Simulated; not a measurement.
## 1T-CaBr2 under Bi2Te2S quintuple layer, AB: gap against applied field, fitted and tested on a withheld row

System: 1T-CaBr2 under Bi2Te2S quintuple layer, AB, 2 Br, 1 Ca, 2 Te, 2 Bi and 1 S in the cell. Cell as run: a = 4.226, b = 4.226, c = 31.352 Å, angles 90.0, 90.0, 120.0°, 8 atoms. From the study “Stack of 1T-CaBr2 under Bi2Te2S quintuple layer, shifted by a third of the diagonal in a perpendicular field”.

Method: plane-wave DFT, PBE-D3(BJ), built-in PAW; response to a field along the normal, atoms held. The program's warnings: xc potential rough in thin density. Semilocal functionals give gaps that are too small, and excitons are not included. The field series itself is without spin-orbit coupling.

The smaller of the gaps on the path and on the k-mesh, counted as 0 under 0.03 eV.

The table, with one value held back:

| applied field (V/Å) | gap (eV) |
| --- | --- |
| -0.25 | 0.9983 |
| -0.03 | 0.9997 |
| 0 | 0.9997 |
| 0.03 | 0.9997 |
| 0.15 | ? |
| 0.25 | 0.9984 |

**Question.** Choose a law, fit it, and give the withheld gap (applied field = 0.15 V/Å).

**Law.** A field shifts band edges to first order where they sit on different layers and to second order through mixing, so the gap is fitted as a parabola in the field. In symbols, E_g = c0 + c1 F + c2 F², with gap in eV.

**Fit.** Least squares on 5 rows gives c0 = 0.999713, c1 = 1.9716e-4 and c2 = -0.021807.

| applied field (V/Å) | computed | fit | computed − fit |
| --- | --- | --- | --- |
| -0.25 | 0.9983 | 0.99830 | 0.00000 |
| -0.03 | 0.9997 | 0.99969 | 0.00001 |
| 0 | 0.9997 | 0.99971 | -0.00001 |
| 0.03 | 0.9997 | 0.99970 | 0.00000 |
| 0.25 | 0.9984 | 0.99840 | 0.00000 |

The linear term is 2.0e-4 eV per V/Å and the quadratic one -0.0218 eV per (V/Å)².

**Prediction.** At applied field = 0.15 V/Å the law predicts 0.99925 eV. The computed value is 0.9992 eV, within one unit of its last digit of the prediction. The row lies between fitted rows, so this is an interpolation. The miss is of the size of the rounding of the printed values.

Wall times in the study that this comes from, which may hold more runs than are used here (PBE-D3(BJ), CaBi2Te2SBr2, 8 atoms, k-mesh 12×12×1, cutoff 420 eV), all on 4 threads of Arm Neoverse V1, shared host:

| run | runs | wall time |
| --- | --- | --- |
| SCF, bands and DOS | 2 | 53 to 57 s each |
| SCF and bands | 4 | 44 to 47 s each |

[Hosts, paths, dates, database ids (printed as entryN), source tags and the programs' standing remarks are cut or masked in the printed files.]

[Maps of the electrostatic potential energy from the program leave out the sawtooth potential of an applied field or a dipole correction, so their vacuum need not be flat; planar profiles and work functions include it.]
